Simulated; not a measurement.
### How settings change the result for amorphous carbon (208 atoms)

The cell holds 208 atoms: 208 C. Cell: a = 11.642 Å, b = 11.642 Å, c = 11.642 Å, α = 90.0°, β = 90.0°, γ = 90.0°. 208 atoms (208 C) placed at random at 2.63 g/cm^3, melted at 6000 K for 10 ps at fixed volume with the Erhart-Albe potential (Erhart and Albe, Phys. Rev. B 71, 035211 (2005)). Quenched from 6000 K to 700 K at 200 K/ps and fixed volume, held 5 ps.

* method: Kohn-Sham DFT, PBE, PAW (set soft_2), plane waves (and 5 further levels or steps)
* program: unnamed code
* settings of one run: cutoff 420 eV, 1×1×1 k-mesh, Fermi-Dirac occupations, smearing width 0.025 eV, threads 8, repeats 1×1×1
* cost: 11 runs, 8.2 min in all on 8 threads of Intel Xeon 6975P-C (Granite Rapids), shared host (the runs of this entry)
* notes: One k-point samples the zone, so gaps and level spacings can miss the band edges. At 208 atoms the fastest of the runs at a preset level, support functions low, takes roughly 3.8 times the time of plane waves (whose run also made extra analyses, so the like-for-like ratio is larger), in 14 SCF cycles against 11. 6 levels are partly filled, by over 2 % (at Γ alone): no clear gap opens at this level. Levels of broken or missing bonds inside a gap of the host would look the same. The pressure of -11 GPa is that of one thermal frame, in which the classical model’s bond lengths enter as well as the volume, without the kinetic term. Only the Γ point is sampled in the main run, in a cell whose shortest periodic width is 12 Å, which is coarse for a cell with partly filled levels.
* free energy per atom: -249.8947 eV/atom
* pressure: -10.54 GPa
* r.m.s. force component: 1.571 eV/Å
* wall time of the 11 DFT runs: 8.2 min

Tightening the reference moves its forces by 0.048 % with a cutoff of 600 eV and 6.0 % with the k-mesh 2×2×2, so it isn't converged in k-sampling. Of the other numerical variants, basis.ecutrho_ratio = 6 (1.0e-4 %), support functions medium (0.063 %) and support functions low (0.064 %) stay within 1 % of the reference; cutoff 200 eV (24 %) lies over 1 %. Dispersion D4 (1.8 %) is in doubt, since the dispersion model switches parameters near this geometry. Among the changes of functional, dispersion, potentials or spin set against this reference that can be judged, functional r2SCAN (500 eV) moves the forces most, by 103 meV/Å r.m.s. (6.5 %). Left aside here: dispersion D4 (28 meV/Å).

[Hosts, paths, dates, database ids (printed as entryN), source tags and the programs' standing remarks are cut or masked in the printed files.]
